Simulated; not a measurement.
In doubt: masses and optical values from hybrid runs of this build are listed as unsure, which bears on the screening that GW takes from such a start.

Rows from a G0W0 calculation on Sb (honeycomb bilayer) (G0W0 on HSE06, plane waves, PAW; PAW set soft_1; 3×3×1 mesh, 423 empty bands, screening to 52 eV, PAW set soft_1 files), in eV. Spin-orbit coupling is left out.

```
row                      k  band   start       Σx  Σc at the solution      Vxc
  A                      Γ    v1  -4.457  -12.659               0.235  -12.667
  B                      Γ    c1  -2.854   -9.342              -3.492  -12.976
  C                      Γ    c2  -2.141   -9.014              -3.384  -12.611
  D  (0.000, 0.333, 0.000)    c2  -2.535   -7.641              -3.547  -11.251
  E  (0.000, 0.333, 0.000)    v1  -5.801  -13.735               1.074  -12.857
  F  (0.000, 0.333, 0.000)    c1  -3.739   -7.995              -3.111  -11.131
```

**Question.** Work out each quasiparticle level and how far it moved.

The quasiparticle equation reads E = start + Σx + Σc(E) − Vxc.

```csv
row,E (eV),shift (eV)
A,-4.214,+0.243
B,-2.713,+0.141
C,-1.929,+0.212
D,-2.471,+0.064
E,-5.606,+0.196
F,-3.713,+0.026
```

The gap over the computed points goes from 0.72 eV to 0.50 eV.

Limits: not at the basis limit; coarse mesh for a sheet; no spin-orbit coupling.

Measured cost: 4.5 min on 4 threads of Arm Neoverse V2, shared host (G0W0, HSE06, Sb, 4 atoms, k-mesh 3×3×1, cutoff 420 eV, 423 empty bands, screening cutoff 52 eV, contour deformation).

[Paths, hosts, dates, memory and timing lines, banners, echoed tables and standing remarks are left out of the program output.]

[Logs are printed without paths, hosts, clocks, repeated set-up lines and the standing remarks that a program may print on its own settings, such as how far it seeks lower states.]

[Runs of the session that timed out or met a known fault of the program may be left out.]

[Cells called generated may have been cut or substituted from an entry of the Crystallography Open Database or the Materials Project.]

[Hosts, paths, dates, database ids (printed as entryN), source tags and the programs' standing remarks are cut or masked in the printed files.]
